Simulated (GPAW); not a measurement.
# Mo L₃-edge XANES of Sr2MoO4 (I4/mmm)

What does one-electron theory with a core hole give for the Mo L₃ edge of Sr2MoO4 (I4/mmm)?

Program: GPAW 26.7.0. Level of theory: X-ray absorption from dipole matrix elements to empty bands, plane-wave PAW LDA. Results are calculated unless marked as measured.

## (1) The starting structure

It takes space group I4/mmm (No. 139, tetragonal). The conventional cell has a = 3.894 Å, b = 3.894 Å, c = 12.967 Å, α = 90.00°, β = 90.00°, γ = 90.00°. Nearest to Mo lie 6 O at 1.95 to 2.12 Å. Nearest to Sr lie 9 O at 2.44 to 2.76 Å. Nearest to O lie 1 Mo at 2.12 Å and 5 Sr at 2.44 to 2.76 Å. O has 2 Mo at 1.95 Å and 4 Sr at 2.74 Å nearest. Farther neighbours and most contacts between anions are not listed.

As a file:

```xyz
7
Lattice="-1.9468 1.9468 6.4837 1.9468 -1.9468 6.4837 1.9468 1.9468 -6.4837" Properties=species:S:1:pos:R:3 pbc="T T T"
Mo    0.0000    0.0000    0.0000
Sr    0.0000    0.0000    8.4151
Sr    0.0000    0.0000    4.5523
O     0.0000    0.0000    2.1160
O     0.0000    0.0000   10.8514
O     1.9468    0.0000    0.0000
O     0.0000    1.9468    0.0000
```

## (2) The field without a hole

The ground state comes first: it tells whether the system has a gap, which decides how the excited electron is treated.

File scf.py:

```python
import numpy as np
from ase import Atoms
from ase.parallel import parprint, paropen
from gpaw import GPAW, PW, FermiDirac, Mixer, MixerDif, setup_paths
from gpaw.test import gen
setup_paths.insert(0, '.')
gen('Mo', name='nch2p', xcname='LDA', corehole=(2, 1, 0), write_xml=True)
from gpaw.mpi import world
world.barrier()

atoms = Atoms('MoSr2O4',
    cell=[[-1.94678074, 1.94678074, 6.48370306],
     [1.94678074, -1.94678074, 6.48370306],
     [1.94678074, 1.94678074, -6.48370306]],
    scaled_positions=[[0, 0, 0],
     [0.64894201, 0.64894201, 0],
     [0.35105799, 0.35105799, 0],
     [0.16317848, 0.16317848, 0],
     [0.83682152, 0.83682152, 0],
     [0, 0.5, 0.5],
     [0.5, 0, 0.5]],
    pbc=True)
atoms.calc = calc = GPAW(legacy_gpaw=True, mode=PW(500), xc='LDA', setups={0: 'nch2p'},
    kpts={'size': (9, 9, 9), 'gamma': True}, occupations=FermiDirac(0.05),
    charge=0, mixer=Mixer(0.1, 5, 50), maxiter=150,
    convergence={'density': 0.0001}, txt='scf.txt')
energy = atoms.get_potential_energy() + calc.get_reference_energy()
ef = calc.get_fermi_level()
out = dict(energy=energy, fermi=ef, forces=atoms.get_forces().tolist())
parprint(f'all-electron energy {energy:.4f} eV, Fermi level {ef:.4f} eV')
ev = np.array([[calc.get_eigenvalues(k, s) for k in range(len(calc.get_ibz_k_points()))] for s in range(calc.get_number_of_spins())])
out['homo'], out['lumo'], out['counts'] = ev[ev < ef].max(), ev[ev > ef].min(), sorted(set((ev < ef).sum((0, 2)).tolist()))
out['filled'] = (ev[:, 0] < ef).sum(1).tolist()
import json
with paropen('out.json', 'w') as f:
    json.dump(out, f)
```

Started as:

```console
$ OMP_NUM_THREADS=1 mpirun -n 4 gpaw python scf.py
```

Numbers of over 12 decimals in the logs are rounded to 6 here.

What it wrote:

```text
Input parameters:
  convergence: {density: 0.0001}
  kpts: {gamma: True,
         size: (9, 9, 9)}
  maxiter: 150
  mixer: {backend: pulay,
          beta: 0.1,
          method: separate,
          nmaxold: 5,
          weight: 50}
  mode: {ecut: 500.0,
         name: pw}
  occupations: {fixmagmom: False,
                name: fermi-dirac,
                width: 0.05}
  setups: {0: nch2p}

Initialize ...

[... PAW data sets ...]

Reference energy: -290924.915438  # eV

Spin-paired calculation

[... convergence settings ...]
Symmetries present (total): 16
  [... symmetry matrices ...]

729 k-points: 9 x 9 x 9 Monkhorst-Pack grid
75 k-points in the irreducible part of the Brillouin zone
       k-points in crystal coordinates                weights
   0:     0.00000000    0.00000000    0.00000000          1/729
   1:     0.11111111   -0.11111111    0.00000000          4/729
   2:     0.11111111   -0.11111111    0.11111111          4/729
   3:     0.11111111    0.00000000    0.00000000          8/729
   4:     0.11111111    0.11111111   -0.11111111          2/729
   5:     0.22222222   -0.22222222    0.00000000          4/729
   6:     0.22222222   -0.22222222    0.11111111          8/729
   7:     0.22222222   -0.22222222    0.22222222          4/729
   8:     0.22222222   -0.11111111    0.00000000         16/729
   9:     0.22222222   -0.11111111    0.11111111          8/729
          ...
  74:     0.44444444    0.44444444    0.44444444          8/729

Wave functions: Plane wave expansion
  Cutoff energy: 500.000 eV
  Number of coefficients (min, max): 2464, 2508
  Pulay-stress correction: 0.000000 eV/Ang^3 (de/decut=0.000000)
  Using FFTW library
  Wavefunction extrapolation:
    Improved wavefunction reuse through dual PAW basis

Occupation numbers: Fermi-Dirac:
  width: 0.0500  # eV

Eigensolver
   Davidson(niter=2)

Densities:
  Coarse grid: 40*40*40 grid
  Fine grid: 80*80*80 grid
  Total Charge: 0.000000

Density mixing:
  Method: separate
  Backend: pulay
  Linear mixing parameter: 0.1
  old densities: 5
  Width of damping distribution: 1.1
  Damping of long wavelength oscillations: 50

[... Hamiltonian set-up ...]
Number of atoms: 7
Number of atomic orbitals: 39
Number of bands in calculation: 39
Number of valence electrons: 58
Bands to converge: occupied

... initialized

Initializing position-dependent things.

Density initialized from atomic densities
Creating initial wave functions:
  39 bands from LCAO basis set

       O

       Sr

       Sr

       O
         O
       Mo   O

Atomic positions and initial magnetic moments

Positions:
   0 Mo     0.000000    0.000000    0.000000    ( 0.0000,  0.0000,  0.0000)
   1 Sr    -0.000000    0.000000    8.415095    ( 0.0000,  0.0000,  0.0000)
   2 Sr    -0.000000    0.000000    4.552312    ( 0.0000,  0.0000,  0.0000)
   3 O     -0.000000    0.000000    2.116002    ( 0.0000,  0.0000,  0.0000)
   4 O      0.000000   -0.000000   10.851404    ( 0.0000,  0.0000,  0.0000)
   5 O      1.946781    0.000000    0.000000    ( 0.0000,  0.0000,  0.0000)
   6 O      0.000000    1.946781    0.000000    ( 0.0000,  0.0000,  0.0000)

Unit cell:
           periodic     x           y           z      points  spacing
  1. axis:    yes   -1.946781    1.946781    6.483703    40     0.0932
  2. axis:    yes    1.946781   -1.946781    6.483703    40     0.0932
  3. axis:    yes    1.946781    1.946781   -6.483703    40     0.0688

  Lengths:   7.044027   7.044027   7.044027
  Angles:  147.912263 147.912263  46.014901

Effective grid spacing dv^(1/3) = 0.1154

iter:   1   -64.324362
iter:   2   -60.357207   -0.59  -1.00
iter:   3   -57.267284   -0.59  -1.13
iter:   4   -57.254827   -1.73  -1.43
iter:   5   -57.164005   -2.06  -1.51
iter:   6   -57.201296   -1.80  -2.09
iter:   7   -57.116436   -2.45  -2.14
iter:   8   -57.118625   -3.54  -2.45
iter:   9   -57.116001c  -3.97  -2.66
iter:  10   -57.115145c  -3.93  -2.93
iter:  11   -57.115073c  -4.96  -3.32
iter:  12   -57.115060c  -5.64  -3.48
iter:  13   -57.115064c  -6.45  -3.76
iter:  14   -57.115059c  -6.61  -3.88
iter:  15   -57.115059c  -7.49c -4.09c

Converged after 15 iterations.

Dipole moment: (-0.000000, -0.000000, 0.000000) |e|*Ang

Energy contributions relative to reference atoms: (reference = -290924.915438)

Kinetic:        +12.923705
Potential:      -15.933187
External:        +0.000000
XC:             -53.109368
Entropy (-ST):   -0.015567
Local:           -0.988424
SIC:             +0.000000
--------------------------
Free energy:    -57.122842
Extrapolated:   -57.115059

Showing only first 2 kpts
 Kpt  Band  Eigenvalues  Occupancy
  0    27      5.42770    2.00000
  0    28      6.63242    2.00000
  0    29      7.74187    2.00000
  0    30      7.74187    2.00000

  1    27      5.37679    2.00000
  1    28      7.34751    2.00000
  1    29      7.84645    1.99999
  1    30      7.96418    1.99988

Fermi level: 8.45118

No gap
No difference between direct/indirect transitions

Forces in eV/Ang:
  0 Mo    0.00000    0.00000    0.00000
  1 Sr    0.00000    0.00000   -0.01341
  2 Sr   -0.00000   -0.00000    0.01341
  3 O     0.00000    0.00000   -0.26065
  4 O     0.00000    0.00000    0.26065
  5 O     0.00000    0.00000    0.00000
  6 O     0.00000    0.00000    0.00000
Scalar-relativistic atomic LDA calculation for Mo (Molybdenum, Z=42)
Core hole in 2p state (2p occupation: 6.0)
750 radial gridpoints.
|------------------------------------------------|
|------------------------------------------------|
[... the atom generator's iteration count ...]

Energy contributions:
-------------------------
Kinetic:    +4165.433536
XC:          -119.190488
Potential:  -8089.396636
-------------------------
Total:      -4043.153588

state      eigenvalue         ekin         rmax
-----------------------------------------------
1s^2.0 :  -726.903549   921.819729        0.023
2s^2.0 :  -102.713558   186.491318        0.130
2p^6.0 :   -91.946581   179.776363        0.104
3s^2.0 :   -17.462235    49.159395        0.384
3p^6.0 :   -13.925054    45.538697        0.377
3d^10.0:    -8.133190    40.156221        0.322
4s^2.0 :    -2.366080    11.169755        0.987
4p^6.0 :    -1.418343     8.974676        1.069
4d^5.0 :    -0.144545     3.941302        1.389
5s^1.0 :    -0.158732     1.146001        2.925
5p^0.0 :    -0.042684     0.511028        4.040
-----------------------------------------------
(units: Bohr and Hartree)

Generating PAW setup
Kinetic energy of the core from tauc = 4148.175022423094
Cutoffs:
rc(s)=2.340
rc(p)=2.450
rc(d)=2.450
rc(vbar)=2.340
rc(comp)=2.270
rc(nct)=2.450

Kinetic energy of the core states: 4068.393457
Charge: 0.0
Core electrons: 28.0
Valence electrons: 14.0
Pseudo-core charge: 0.000408
Shape function alpha=1.941
Pseudo-electron charge 7.312429
state    eigenvalue         norm
--------------------------------
4s(2) :    -2.366080     0.495578
5s(1) :    -0.158732     0.977403
4p(6) :    -1.418343     0.336432
5p(0) :    -0.042684     0.983393
4d(5) :    -0.144545     0.664974
*d    :     0.855455
--------------------------------

Diagonalizing with gridspacing h=0.050

state   all-electron     PAW
-------------------------------
4s:      -2.366080    -2.366752
4p:      -1.418343    -1.419647
4d:      -0.144545    -0.146057
*f:                    0.066505
-------------------------------
all-electron energy -290982.0305 eV, Fermi level 8.4512 eV
```

Wall time 84 s (4 MPI ranks of Arm Neoverse V2, shared host); peak memory 0.32 GiB.

The mesh shows no gap, so the system is treated as a metal and the core electron is put at the Fermi level (neutral cell).

## (3) Supercell without a hole, the energy reference

The photon energy needs a difference of total energies, so the cell and mesh of the coming hole run are first run without a hole.

Edit scf.py of step 2 so:

```diff
@@ -10,16 +10,37 @@
 
-atoms = Atoms('MoSr2O4',
-    cell=[[-1.94678074, 1.94678074, 6.48370306],
-     [1.94678074, -1.94678074, 6.48370306],
-     [1.94678074, 1.94678074, -6.48370306]],
+atoms = Atoms('Mo4Sr8O16',
+    cell=[[1.94678074, -1.94678074, -6.48370306],
+     [0, -7.78712297, 0],
+     [-7.78712297, 0, 0]],
     scaled_positions=[[0, 0, 0],
-     [0.64894201, 0.64894201, 0],
-     [0.35105799, 0.35105799, 0],
-     [0.16317848, 0.16317848, 0],
-     [0.83682152, 0.83682152, 0],
+     [0, 0.5, 0],
+     [0, 0, 0.5],
      [0, 0.5, 0.5],
-     [0.5, 0, 0.5]],
+     [0.70211598, 0.324471, 0.675529],
+     [0.70211598, 0.82447101, 0.675529],
+     [0.70211598, 0.324471, 0.17552899],
+     [0.70211598, 0.82447101, 0.17552899],
+     [0.29788402, 0.17552899, 0.82447101],
+     [0.29788402, 0.67552899, 0.82447101],
+     [0.29788402, 0.17552899, 0.324471],
+     [0.29788402, 0.67552899, 0.324471],
+     [0.67364304, 0.08158924, 0.91841076],
+     [0.67364304, 0.58158924, 0.91841076],
+     [0.67364304, 0.08158924, 0.41841076],
+     [0.67364304, 0.58158924, 0.41841076],
+     [0.32635696, 0.41841076, 0.58158924],
+     [0.32635696, 0.91841076, 0.58158924],
+     [0.32635696, 0.41841076, 0.08158924],
+     [0.32635696, 0.91841076, 0.08158924],
+     [0, 0, 0.75],
+     [0, 0.5, 0.75],
+     [0, 0, 0.25],
+     [0, 0.5, 0.25],
+     [0, 0.75, 0],
+     [0, 0.25, 0],
+     [0, 0.75, 0.5],
+     [0, 0.25, 0.5]],
     pbc=True)
 atoms.calc = calc = GPAW(legacy_gpaw=True, mode=PW(500), xc='LDA', setups={0: 'nch2p'},
-    kpts={'size': (9, 9, 9), 'gamma': True}, occupations=FermiDirac(0.05),
+    kpts={'size': (3, 2, 2), 'gamma': True}, occupations=FermiDirac(0.1),
     charge=0, mixer=Mixer(0.1, 5, 50), maxiter=150,
```

What it wrote:

```text
Input parameters:
  convergence: {density: 0.0001}
  kpts: {gamma: True,
         size: (3, 2, 2)}
  maxiter: 150
  mixer: {backend: pulay,
          beta: 0.1,
          method: separate,
          nmaxold: 5,
          weight: 50}
  mode: {ecut: 500.0,
         name: pw}
  occupations: {fixmagmom: False,
                name: fermi-dirac,
                width: 0.1}
  setups: {0: nch2p}

Initialize ...

[...]
5s(1) :    -0.158732     0.977403
4p(6) :    -1.418343     0.336432
5p(0) :    -0.042684     0.983393
4d(5) :    -0.144545     0.664974
*d    :     0.855455
--------------------------------

Diagonalizing with gridspacing h=0.050

state   all-electron     PAW
-------------------------------
4s:      -2.366080    -2.366752
4p:      -1.418343    -1.419647
4d:      -0.144545    -0.146057
*f:                    0.066505
-------------------------------
all-electron energy -1163927.6451 eV, Fermi level 8.5723 eV
[key lines of the parts left out:]
Converged after 19 iterations.
Dipole moment: (-0.000000, 0.000001, 0.000000) |e|*Ang
Free energy:   -228.170655
Fermi level: 8.57233
```

Wall time 98 s (4 MPI ranks); peak memory 0.4 GiB.

Reference energy: -1163927.645 eV with the cores included.

(Part 1 of 3 ends here.)

[Banner, clock and machine lines of the logs are left out without a mark of their own.]

[Logs are printed without paths, hosts, clocks, repeated set-up lines and the standing remarks that a program may print on its own settings, such as how far it seeks lower states.]

[Hosts, paths, dates, database ids (printed as entryN), source tags and the programs' standing remarks are cut or masked in the printed files.]

[Lists of maxima count a maximum above −3 eV only where it reaches 4 % of the highest in the window and stands out from its surroundings by 2 % of it (1.5 % where it reaches 55 %); shoulders and weaker maxima are passed over, and of the rest the first, up to two pre-edge ones and the few strongest are named.]
